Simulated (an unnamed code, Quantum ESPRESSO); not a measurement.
System: ZnH2 (invented, CdI2 type), space group P-3m1.

```
Zn H
1.0
     2.73882    0.00000    0.00000
    -1.36941    2.37189    0.00000
     0.00000    0.00000    4.26220
Zn H
1 2
Direct
  0.00000 0.00000 0.00000
  0.33333 0.66667 0.23057
  0.66667 0.33333 0.76943
```

Computed with the unnamed code: DFT PBEsol, scalar-relativistic, plane waves, PAW. Settings: cutoff 420 eV, 12×12×6 k-mesh, fixed occupations. Semilocal functionals usually give gaps that are too small, and light masses that are too light along with them. The structure was built on a prototype and is not known to exist; its stability against other structures was not tested.

Q: What does the calculation give for the ε₀ (ions relaxed, fixed cell)?

With one main axis (trigonal system), two principal values must be equal and the third, along that axis, is free. Polar modes add to the electronic screening, so the static value lies above ε∞ (7.45 on average), here by 21.67. The principal values of the ε₀ (ions relaxed, fixed cell) are 4.52, 41.43 and 41.43.

ε₀ (ions relaxed, fixed cell):

```
41.43  0.00  0.00
 0.00 41.43  0.00
 0.00  0.00  4.52
```

Wall times in the study that this comes from, which may hold more runs than are used here (PBEsol, ZnH2, 3 atoms), on shared hosts:

| program | run | k-mesh | cutoff | dense mesh | hardware | runs | wall time |
| --- | --- | --- | --- | --- | --- | --- | --- |
| unnamed code | SCF | 9×9×4 | 420 eV | – | 4 threads of Arm Neoverse V1 | 1 | 0.45 s |
| unnamed code | relaxation of atoms | 12×12×6 | 420 eV | – | 4 threads of Arm Neoverse V1 | 1 | 1.9 s |
| unnamed code | SCF, dense-mesh levels and bands, from a saved state | 12×12×6 | 420 eV | 18×18×10 | 4 threads of Arm Neoverse V1 | 1 | 2 s |
| unnamed code | SCF and states at listed k-points, from a saved state | 12×12×6 | 420 eV | – | 4 threads of Arm Neoverse V1 | 3 | 0.88 to 1.3 s each |
| unnamed code | relaxation of atoms and states at listed k-points | 9×9×4 | 420 eV | – | 4 threads of Arm Neoverse V1 | 6 | 1.2 to 2.1 s each |
| unnamed code | DFPT phonons | 12×12×6 | 420 eV | – | 4 threads of Arm Neoverse V1 | 1 | 26 s |

Each time is that of one step. Some steps read the files of earlier runs, which need not all be listed here.

[Launcher and loader lines and one remark on files are left out of these logs.]

[Logs are printed without paths, hosts, clocks, repeated set-up lines and the standing remarks that a program may print on its own settings, such as how far it seeks lower states.]

[Hosts, paths, dates, database ids (printed as entryN), source tags and the programs' standing remarks are cut or masked in the printed files.]

[This study's Quantum ESPRESSO runs used version 7.5.]
